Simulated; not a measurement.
**RbGe (Fm-3m): from the cell to its phonons**

How does RbGe (Fm-3m) vibrate, and is this structure a minimum?

Program: an electronic-structure code. Level of theory: DFT PBEsol, scalar-relativistic, plane waves, PAW; PAW set soft_1. Results are calculated unless marked as measured.

**1. The starting structure**

The structure is cubic, space group Fm-3m (No. 225). The conventional cell has a = 7.186 Å, b = 7.186 Å, c = 7.186 Å, α = 90.00°, β = 90.00°, γ = 90.00°. Nearest to Rb lie 6 Ge at 3.59 Å. Nearest to Ge lie 6 Rb at 3.59 Å. Farther neighbours are not listed.

**2. A magnetic order at the starting cell, 2 atoms**

Phonons depend on the magnetic state, so simple orders are compared first, at the starting cell. This run starts ferromagnetic.

File input.yaml:

```yaml
crystal:
  lattice:
    - [0.0, 3.593072, 3.593072]
    - [3.593072, 0.0, 3.593072]
    - [3.593072, 3.593072, 0.0]
  atoms:
    - { symbol: Rb, position: [0.0, 0.0, 0.0] }
    - { symbol: Ge, position: [0.5, 0.5, 0.5], spin: 1.0 }
kpoints:
  mp_grid: { grid: [8, 8, 8] }
hamiltonian:
  xc: pbesol
  pseudopotentials: { kind: paw, paw: { folder: soft_1 }, xc_functional: pbe }
scf:
  occupations: { method: gaussian, width: 0.05 }
  max_iter: 100
output:
  forces: true
  stress: true
  eigenvalues: true
  populations: true
magnetization:
  spin_polarized: true
```

Started as:

```bash
> dft run input.yaml --threads 4 --pin off --max-ram 10240MiB --backend cpu --events-out ev --progress --plain --runs-dir out
```

Numbers of over 12 decimals in the logs are rounded to 6 here.

The program printed:

```text
Engine: dft, aarch64-unknown-linux-gnu
Pseudopotentials: kind: paw
Pseudopotential: Rb, paw, valence charge 9, recommended cutoff 420 eV (normal), soft_1/Rb.paw
Pseudopotential: Ge, paw, valence charge 14, recommended cutoff 420 eV (normal), soft_1/Ge.paw
Functional definition: PBEsol
  exchange = pbesol_x
  correlation = pbesol_c
[...]
k-point 2 ↑: bands = [... 8 lower, -7.9915, -4.7399, 2.2387, 3.2348, 3.2348, 6.4312, 7.8313, 7.9135]
  k-point 28 ↓: bands = [... 8 lower, -8.0049, -3.7944, 3.2125, 3.2125, 3.3060, 7.8801, 7.8801, 8.5531]
--- Löwdin populations: 2 sites ---
  site symbol       q [e]    m [muB]
     0     Rb      8.3710     0.0163
     1     Ge     14.5762     1.2496
  spilling = 0.002296 (of n_electrons = 23.000000)
[key lines of the parts left out:]
SCF converged after 18 iterations
Magnetization: 1.2931 μB (12.1465 up, 10.8535 down)
Free energy (F): -7468.665158 eV
Fermi energy:    2.973545 eV
P = ⅓ Tr σ = -0.6731 GPa (-6.731 kbar)
```

It took 3.1 s on 4 threads of Arm Neoverse V1, shared host; peak memory 0.4 GiB; 10 s of CPU time.

Numbers from this step:

```
magnetization          : 1.293 μB
absolute magnetization : 1.296 μB
site moments           : 0.07020, 0.7855 μB
pressure               : -0.6731 GPa
volume per atom        : 46.39 Å³
gap on the k-mesh      : 0 eV
```

The cell carries a net spin moment of 1.29 μB and an absolute one of 1.30 μB.

**3. A magnetic order at the starting cell, 4 atoms**

Phonons depend on the magnetic state, so simple orders are compared first, at the starting cell. This run starts antiferromagnetic, q = (0.5, 0.5, 0.5).

System of this step: RbGe (Fm-3m). It takes space group Fm-3m (No. 225, cubic). The conventional cell has a = 7.186 Å, b = 7.186 Å, c = 7.186 Å, α = 90.00°, β = 90.00°, γ = 90.00°. Nearest to Rb lie 6 Ge at 3.59 Å. Nearest to Ge lie 6 Rb at 3.59 Å. Farther neighbours are not listed.

input.yaml, the sections that differ from step 2:

```yaml
crystal:
  lattice:
    - [3.593072, 0.0, -3.593072]
    - [3.593072, -3.593072, 0.0]
    - [-3.593072, -3.593072, -7.186144]
  atoms:
    - { symbol: Rb, position: [0.0, 0.5, 0.5] }
    - { symbol: Rb, position: [0.0, 0.0, 0.0] }
    - { symbol: Ge, position: [0.5, 0.25, 0.75], spin: -1.0 }
    - { symbol: Ge, position: [0.5, 0.75, 0.25], spin: 1.0 }
kpoints:
  mp_grid: { grid: [9, 9, 9] }
# hamiltonian, scf, output, magnetization: as in step 2
```

The program printed:

```text
[...]
Crystal: 4 atoms, lattice volume = 185.549 Å³
Basis set: ecut = 420 eV, 3639 PW (Γ), exchange–correlation on 72×72×120 points (8 copies of the dense FFT grid, shifted against one another)
Bands: 29, of which v1, the nominal top of the filled ones, is band 23 counted from 1 (22 counted from 0)
Symmetry: 12 space group operations
[...]
k-point 84 ↓: bands = [... 19 lower, -3.0469, 2.1023, 2.1116, 2.6055, 3.7369, 3.8409, 4.1932, 7.2370, ... 2 higher]
--- Löwdin populations: 4 sites ---
  site symbol       q [e]    m [muB]
     0     Rb      8.3076    -0.0000
     1     Rb      8.3076    -0.0000
     2     Ge     14.6376    -2.4620
     3     Ge     14.6376     2.4620
  spilling = 0.002384 (of n_electrons = 46.000000)
[key lines of the parts left out:]
SCF converged after 20 iterations
Magnetization: 0.0000 μB (23.0000 up, 23.0000 down)
Free energy (F): -14937.749691 eV
Fermi energy:    3.195361 eV
P = ⅓ Tr σ = 0.0983 GPa (0.983 kbar)
```

Run time: 14 s. Hardware: 4 threads; peak memory 0.87 GiB; 56 s of CPU time.

The cell carries a net spin moment of 0.00 μB and an absolute one of 4.97 μB, so the moments cancel.

**4. A magnetic order at the starting cell, 4 atoms (run 2)**

Phonons depend on the magnetic state, so simple orders are compared first, at the starting cell. This run starts antiferromagnetic, q = (0.5, 0.5, 0).

input.yaml, the sections that differ from step 3:

```yaml
crystal:
  lattice:
    - [3.593072, -3.593072, 0.0]
    - [-3.593072, -3.593072, 0.0]
    - [0.0, 0.0, -7.186144]
  atoms:
    - { symbol: Rb, position: [0.5, 0.5, 0.5] }
    - { symbol: Rb, position: [0.0, 0.0, 0.0] }
    - { symbol: Ge, position: [0.5, 0.5, 0.0], spin: -1.0 }
    - { symbol: Ge, position: [0.0, 0.0, 0.5], spin: 1.0 }
kpoints:
  mp_grid: { grid: [6, 6, 4] }
# hamiltonian, scf, output, magnetization: as in step 3
```

The program printed:

```text
[...]
Crystal: 4 atoms, lattice volume = 185.549 Å³
Basis set: ecut = 420 eV, 3609 PW (Γ), exchange–correlation on 72×72×100 points (8 copies of the dense FFT grid, shifted against one another)
Bands: 29, of which v1, the nominal top of the filled ones, is band 23 counted from 1 (22 counted from 0)
Symmetry: 16 space group operations
[...]
k-point 29 ↓: bands = [... 19 lower, -3.1271, 2.3428, 2.3428, 2.3917, 3.7805, 3.7805, 3.8597, 7.6688, ... 2 higher]
--- Löwdin populations: 4 sites ---
  site symbol       q [e]    m [muB]
     0     Rb      8.3131     0.0387
     1     Rb      8.3131    -0.0387
     2     Ge     14.6346    -2.4037
     3     Ge     14.6346     2.4037
  spilling = 0.002277 (of n_electrons = 46.000000)
[key lines of the parts left out:]
SCF converged after 17 iterations
Magnetization: 0.0000 μB (23.0000 up, 23.0000 down)
Free energy (F): -14937.797040 eV
Fermi energy:    3.192374 eV
P = ⅓ Tr σ = 0.1504 GPa (1.504 kbar)
```

It took 5.6 s on 4 threads; peak memory 0.59 GiB; 21 s of CPU time.

The cell carries a net spin moment of 0.00 μB and an absolute one of 4.85 μB, so the moments cancel.

**5. The orders compared**

An antiferromagnetic start is carried into the relaxation if it ends more than 3 meV per atom below the ferromagnetic start.

Numbers from this step:

- start carried on: antiferromagnetic, q = (0.5, 0.5, 0)

Orders, by row:

```
                        starting order  atoms  energy from the first start (meV/atom)  largest moment (μB)  gap on mesh (eV)  net moment of the cell (μB)  order kept
                         ferromagnetic      2                                       0                 0.79                 0                         1.29         yes
antiferromagnetic, q = (0.5, 0.5, 0.5)      4                                  -106.3                 1.53               0.2                            0         yes
  antiferromagnetic, q = (0.5, 0.5, 0)      4                                    -118                 1.49                 0                            0         yes
```

The start carried on is the antiferromagnetic, q = (0.5, 0.5, 0) one.

**6. Bringing the structure to rest**

Harmonic phonons are second derivatives at a point where the forces vanish, and they are wanted at zero stress, so atoms and cell are relaxed first.

input.yaml, the sections that differ from step 4:

```yaml
crystal:
  lattice:
    - [3.593072, -3.593072, 0.0]
    - [-3.593072, -3.593072, 0.0]
    - [0.0, 0.0, -7.186144]
  atoms:
    - { symbol: Rb, position: [0.5, 0.5, 0.5] }
    - { symbol: Rb, position: [0.0, 0.0, 0.0] }
    - { symbol: Ge, position: [0.5, 0.5, 0.0], spin: -1.63 }
    - { symbol: Ge, position: [0.0, 0.0, 0.5], spin: 1.63 }
kpoints:
  mp_grid: { grid: [8, 8, 6] }
scf:
  occupations: { method: gaussian, width: 0.1 }
relax:
  adjacent_minimum: "off"
  f_tol: 0.005
  max_steps: 80
  cell: { stress_tol: 0.05 }
# hamiltonian, output, magnetization: as in step 4
```

The program printed:

```text
[...]
Crystal: 4 atoms, lattice volume = 185.549 Å³
Basis set: ecut = 420 eV, 3609 PW (Γ), exchange–correlation on 72×72×100 points (8 copies of the dense FFT grid, shifted against one another)
Bands: 30, of which v1, the nominal top of the filled ones, is band 23 counted from 1 (22 counted from 0)
Symmetry: 16 space group operations
[...]
k-points: 60 of 384
[...]
Starting moments: Σ|m| = 3.26 μB on 2 of 4 sites
[...]
SCF iter   1: F=—  HF=-14937.758912 eV  |F-HF|=—  |Δ(HF+E_count)|=         —  Δρ=7.52e-2 (↑7.52e-2 ↓7.52e-2)  dr2=2.76e0  dr2_m=9.32e0  M=0.000 μB ∫|m|=1.340 μB  β_m=0.30  ethr=3.10e-3  ⟨swp⟩=7.8  Hψ=8985  notcnv=0
[...]
SCF iter  17: F=-14937.799348 eV  HF=-14937.799348 eV  |F-HF|=3.24e-10  |Δ(HF+E_count)|=   3.03e-9  Δρ=1.29e-7 (↑1.29e-7 ↓1.29e-7)  dr2=1.24e-10  dr2_m=5.57e-12  M=0.000 μB ∫|m|=4.847 μB  ethr=5.59e-12  ⟨swp⟩=1.3  Hψ=4819  notcnv=0
SCF 1 converged in 17 iterations: F = -14937.799348 eV  dr2 = 1.24e-10
[...]
relax step   1: F+E_penalty+E_count = -14937.79934788 eV  Δ(F+E_penalty+E_count) = +0.000e0 eV  max|allowed force component| = 3.833e-31 eV/Å  Δτ_max = 0.0000 Å  P = +0.158 GPa  Ω = 185.549 Å³  (17 SCF iters, dr2 threshold 1.00e-7 eV, accepted)
Crystal: 4 atoms, lattice volume = 186.609 Å³
Basis set: ecut = 420 eV, 3631 PW (Γ), exchange–correlation on 72×72×100 points (8 copies of the dense FFT grid, shifted against one another)
[...]
Starting moments: Σ|m| = 3.26 μB on 2 of 4 sites; this step starts from the density that it was given
[...]
iter 1 solved again at ethr=5.82e-7 eV; its pass at ethr=3.10e-3 eV (dr2=2.68e-4 eV) is discarded
SCF iter   1: F=—  HF=-14937.803624 eV  |F-HF|=—  |Δ(HF+E_count)|=         —  Δρ=4.73e-4 (↑4.73e-4 ↓4.73e-4)  dr2=1.47e-4  dr2_m=3.67e-4  M=0.000 μB ∫|m|=4.859 μB  β_m=0.30  ethr=5.82e-7  ⟨swp⟩=3.1  Hψ=9952  notcnv=0
[...]
spin=Collinear: Resta preconditioning applied to the charge; magnetization (m = ρ↑ − ρ↓) channel mixes plain (no charge-response kernel on spin).
SCF iter   2: F=—  HF=-14937.803757 eV  |F-HF|=—  |Δ(HF+E_count)|=   1.34e-4  Δρ=3.31e-4 (↑3.31e-4 ↓3.31e-4)  dr2=7.23e-5  dr2_m=1.80e-4  M=0.000 μB ∫|m|=4.858 μB  β_m=0.64  ethr=3.20e-7  ⟨swp⟩=2.0  Hψ=1883  notcnv=0
[...]
SCF iter   5: F=-14937.803904 eV  HF=-14937.803904 eV  |F-HF|=1.02e-7  |Δ(HF+E_count)|=   9.01e-7  Δρ=3.68e-6 (↑3.68e-6 ↓3.68e-6)  dr2=8.74e-8  dr2_m=4.22e-9  M=0.000 μB ∫|m|=4.852 μB  ethr=8.19e-10  ⟨swp⟩=5.3  Hψ=6507  notcnv=0
SCF 2 converged in 5 iterations: F = -14937.803904 eV  dr2 = 8.74e-8
relax step   2: F+E_penalty+E_count = -14937.80390397 eV  Δ(F+E_penalty+E_count) = -4.556e-3 eV  max|allowed force component| = 1.578e-30 eV/Å  Δτ_max = 0.0000 Å  P = +0.108 GPa  Ω = 186.609 Å³  energy of the carried Pulay correction = -2.514e-5 eV  (5 SCF iters, dr2 threshold 3.77e-7 eV, accepted)
Crystal: 4 atoms, lattice volume = 188.840 Å³
Basis set: ecut = 420 eV, 3719 PW (Γ), exchange–correlation on 72×72×100 points (8 copies of the dense FFT grid, shifted against one another)
[...]
SCF iter   6: F=-14937.807766 eV  HF=-14937.807766 eV  |F-HF|=9.36e-9  |Δ(HF+E_count)|=   3.33e-7  Δρ=1.11e-6 (↑1.11e-6 ↓1.11e-6)  dr2=1.34e-8  dr2_m=7.33e-10  M=0.000 μB ∫|m|=4.860 μB  ethr=3.74e-10  ⟨swp⟩=6.3  Hψ=7334  notcnv=0
SCF 3 converged in 6 iterations: F = -14937.807766 eV  dr2 = 1.34e-8
relax step   3: F+E_penalty+E_count = -14937.80776596 eV  Δ(F+E_penalty+E_count) = -3.862e-3 eV  max|allowed force component| = 2.662e-30 eV/Å  Δτ_max = 0.0000 Å  P = +0.016 GPa  Ω = 188.840 Å³  energy of the carried Pulay correction = -7.752e-5 eV  (6 SCF iters, dr2 threshold 1.72e-7 eV, accepted)
Basis set: ecut = 420 eV, 3719 PW (Γ), exchange–correlation on 72×72×96 points (8 copies of the dense FFT grid, shifted against one another)
[...]
SCF iter   1: F=—  HF=-14937.807645 eV  |F-HF|=—  |Δ(HF+E_count)|=         —  Δρ=2.84e-5 (↑2.84e-5 ↓2.84e-5)  dr2=1.53e-7  dr2_m=2.98e-9  M=0.000 μB ∫|m|=4.860 μB  β_m=0.30  ethr=3.09e-7  ⟨swp⟩=3.4  Hψ=13012  notcnv=0
eigensolver tolerance schedule: the retry pair's looser diagonalisation over-reported the residual by 929.85 of it (diagonalisation noise at 0.10 of the residual, at the tolerance the schedule requests for it); recorded, not acted on — ethr = c·dr2/N_el stays at c = 1.0e-1
[...]
SCF iter   2: F=—  HF=-14937.807730 eV  |F-HF|=—  |Δ(HF+E_count)|=   8.55e-5  Δρ=1.99e-5 (↑1.99e-5 ↓1.99e-5)  dr2=8.22e-8  dr2_m=1.56e-9  M=0.000 μB ∫|m|=4.860 μB  β_m=0.47  ethr=3.32e-10  ⟨swp⟩=2.8  Hψ=3937  notcnv=0
[...]
SCF iter   7: F=-14937.807847 eV  HF=-14937.807847 eV  |F-HF|=4.18e-11  |Δ(HF+E_count)|=  5.33e-10  Δρ=4.71e-8 (↑4.71e-8 ↓4.71e-8)  dr2=9.91e-12  dr2_m=2.73e-12  M=0.000 μB ∫|m|=4.860 μB  ethr=1.00e-12  ⟨swp⟩=5.9  Hψ=6233  notcnv=0
SCF 4 converged in 7 iterations: F = -14937.807847 eV  dr2 = 9.91e-12
relax step   4: F+E_penalty+E_count = -14937.80784685 eV  Δ(F+E_penalty+E_count) = -8.089e-5 eV  max|allowed force component| = 6.409e-31 eV/Å  Δτ_max = 0.0000 Å  P = +0.016 GPa  Ω = 188.840 Å³  stress off target by 1.65e-2 GPa  SCF on the basis re-selected at this cell (its energy is not comparable with the rows above)  (7 SCF iters)
basis re-selected at this cell: Δ(F+E_penalty+E_count) = -8.089e-5 eV, ΔP = +0.000 GPa vs the last step (what re-selecting the basis moved, of the pressure what is left beyond the Pulay correction that the steps carried, after the strain that the cell walked since its last selection, with what the two solves' SCF thresholds leave and, on support functions, any second-order correction that the steps lacked; it is no measure of the basis error at this ecutwfc). The dense FFT grid was sized anew with the basis: this SCF ran on 36×36×48 points, the steps before it on 36×36×50, so part of this shift can come from that change (see relax.cell in the input reference). [rest of the remark cut]
SCF converged after 7 iterations
Magnetization: 0.0000 μB (23.0000 up, 23.0000 down)
Absolute magnetization: 4.8685 μB (∫|ρ↑−ρ↓|, with the PAW one-centre terms)
[...]
Per-site moments (μB) at R_I (Å): [(0.038752, 1.465809), (-0.038752, 1.465809), (-1.468440, 1.465809), (1.468440, 1.465809)]
Free energy (F): -14937.807847 eV
[...]
Internal energy: -14937.806126 eV  (E = F + TS)
E sigma→0 (E₀):  -14937.806986 eV
Entropy (-TS):   -0.001721 eV (-0.430 meV/atom)
Fermi energy:    3.097911 eV
[...]
--- Stress (GPa, compression-positive) ---
        0.016549       0.000000       0.000000
        0.000000       0.016549       0.000000
        0.000000       0.000000       0.015578
  P = ⅓ Tr σ = 0.0162 GPa (0.162 kbar)
--- Band table (eV; the first three rows and the last of 120) ---
  k-point 0 ↑: bands = [... 19 lower, -3.4515, 2.3526, 3.0212, 3.0212, 4.5401, 4.8223, 4.8223, 5.4860, ... 3 higher]
  k-point 1 ↑: bands = [... 19 lower, -3.4328, 2.2522, 3.0142, 3.0142, 4.0729, 4.7659, 4.7659, 5.6421, ... 3 higher]
  k-point 2 ↑: bands = [... 19 lower, -3.3956, 2.0699, 3.0001, 3.0001, 3.5161, 4.6680, 4.6680, 5.7952, ... 3 higher]
  k-point 59 ↓: bands = [... 19 lower, -3.2161, 2.2171, 2.2171, 2.2478, 3.6609, 3.6609, 3.7170, 7.6540, ... 3 higher]
--- Relaxed structure (3 steps of the walk, 3 accepted, 1 SCFs on fresh bases) ---
  F+E_penalty+E_count = -14937.80784685 eV   max|allowed force component| = 6.409e-31 eV/Å   (the final SCF, on the basis selected at the relaxed cell)
  cell:  # Å, volume = 188.8398 Å³
    - [3.644938, -3.644938, 0.0]
    - [-3.644938, -3.644938, 0.0]
    - [0.0, 0.0, -7.106950]
  atoms:
    - { symbol: Rb, position: [0.5, 0.5, 0.5] }
    - { symbol: Rb, position: [0.0, 0.0, 0.0] }
    - { symbol: Ge, position: [0.5, 0.5, 0.0] }
    - { symbol: Ge, position: [0.0, 0.0, 0.5] }
--- Löwdin populations: 4 sites ---
  site symbol       q [e]    m [muB]
     0     Rb      8.3143     0.0389
     1     Rb      8.3143    -0.0389
     2     Ge     14.6345    -2.4179
     3     Ge     14.6345     2.4179
  spilling = 0.002223 (of n_electrons = 46.000000)
```

Elapsed: 28 s, on 4 threads; peak memory 0.77 GiB.

Step by step:

```
step  energy less that of the first step (eV)  largest force component (eV/Å)  pressure (GPa)  volume (Å³)
   1                                   0.0000                          0.0000            0.16       185.55
   2                                  -0.0046                          0.0000            0.11       186.61
   3                                  -0.0084                          0.0000            0.02       188.84
  4*                                  -0.0085                          0.0000            0.02       188.84
```

Relaxation steps marked * repeat the geometry before them on a plane-wave basis chosen anew for their cell, so energy and pressure can jump there.

Forces are held to the 16 operations that the run works with; a distortion that breaks them can't arise in this run.

```
     cell as run  before  after  change
           a (Å)   5.081  5.155  +1.4 %
           b (Å)   5.081  5.155  +1.4 %
           c (Å)   7.186  7.107  -1.1 %
volume (Å³/atom)   46.39  47.21  +1.8 %
```

Final coordinates:

```xyz
4
Lattice="3.6449 -3.6449 0.0000 -3.6449 -3.6449 0.0000 0.0000 0.0000 -7.1070" Properties=species:S:1:pos:R:3 pbc="T T T"
Rb    0.0000   -3.6449   -3.5535
Rb    0.0000    0.0000    0.0000
Ge    0.0000   -3.6449    0.0000
Ge    0.0000    0.0000   -3.5535
```

This step gave:

```yaml
absolute_magnetization: 4.868 μB
site_moments: 0.03875, -0.03875, -1.468, 1.468 μB
pressure: 0.01622 GPa
volume_per_atom: 47.21 Å³
```

In this step the volume went from 46.39 to 47.21 Å³/atom.

**7. Relaxing to small forces for the phonons**

Phonons need a cell at rest on their own settings, so the relaxation is repeated with tight tolerances on forces and stress on the k mesh and occupations of the first response run.

input.yaml, the sections that differ from step 6:

```yaml
crystal:
  lattice:
    - [3.6449377863, -3.6449377863, 0.0]
    - [-3.6449377863, -3.6449377863, 0.0]
    - [0.0, 0.0, -7.1069504003]
  atoms:
    - { symbol: Rb, position: [0.5, 0.5, 0.5] }
    - { symbol: Rb, position: [0.0, 0.0, 0.0] }
    - { symbol: Ge, position: [0.5, 0.5, 0.0], spin: -1.62 }
    - { symbol: Ge, position: [0.0, 0.0, 0.5], spin: 1.62 }
scf:
  occupations: { method: gaussian, width: 0.15 }
relax:
  adjacent_minimum: "off"
  f_tol: 0.001
  max_steps: 60
  cell: { stress_tol: 0.01 }
# kpoints, hamiltonian, output, magnetization: as in step 6
```

The program printed:

```text
[...]
Crystal: 4 atoms, lattice volume = 188.840 Å³
Basis set: ecut = 420 eV, 3719 PW (Γ), exchange–correlation on 72×72×96 points (8 copies of the dense FFT grid, shifted against one another)
Bands: 30, of which v1, the nominal top of the filled ones, is band 23 counted from 1 (22 counted from 0)
Symmetry: 16 space group operations
[...]
- { symbol: Rb, position: [0.0, 0.0, 0.0] }
    - { symbol: Ge, position: [0.500000, 0.500000, 0] }
    - { symbol: Ge, position: [0.0, 0.0, 0.5] }
--- Löwdin populations: 4 sites ---
  site symbol       q [e]    m [muB]
     0     Rb      8.3153     0.0381
     1     Rb      8.3153    -0.0381
     2     Ge     14.6336    -2.4103
     3     Ge     14.6336     2.4103
  spilling = 0.002220 (of n_electrons = 46.000000)
[key lines of the parts left out:]
SCF converged after 7 iterations
Magnetization: 0.0000 μB (23.0000 up, 23.0000 down)
Free energy (F): -14937.809153 eV
Fermi energy:    3.115195 eV
P = ⅓ Tr σ = -0.0000 GPa (-0.000 kbar)
```

The job ended after 27 s (4 threads; peak memory 0.78 GiB; 1.7 min of CPU time).

Little changed from the start: no atom moved by 0.005 Å and no cell edge by 0.1 %.

This step gave:

* absolute magnetization: 4.853 μB
* site moments: 0.03870, -0.03870, -1.465, 1.465 μB
* pressure: -4.65e-5 GPa
* volume per atom: 47.24 Å³

The forces vanish by symmetry and the pressure is 0.000 GPa, within the tolerances set. The cell now holds 47.24 Å³/atom. Within 0.01 Å the structure now has space group I4/mmm, not the Fm-3m of the start.

(Part 1 of 3 ends here.)

[Logs are printed without paths, hosts, clocks, repeated set-up lines and the standing remarks that a program may print on its own settings, such as how far it seeks lower states.]

[Hosts, paths, dates, database ids (printed as entryN), source tags and the programs' standing remarks are cut or masked in the printed files.]
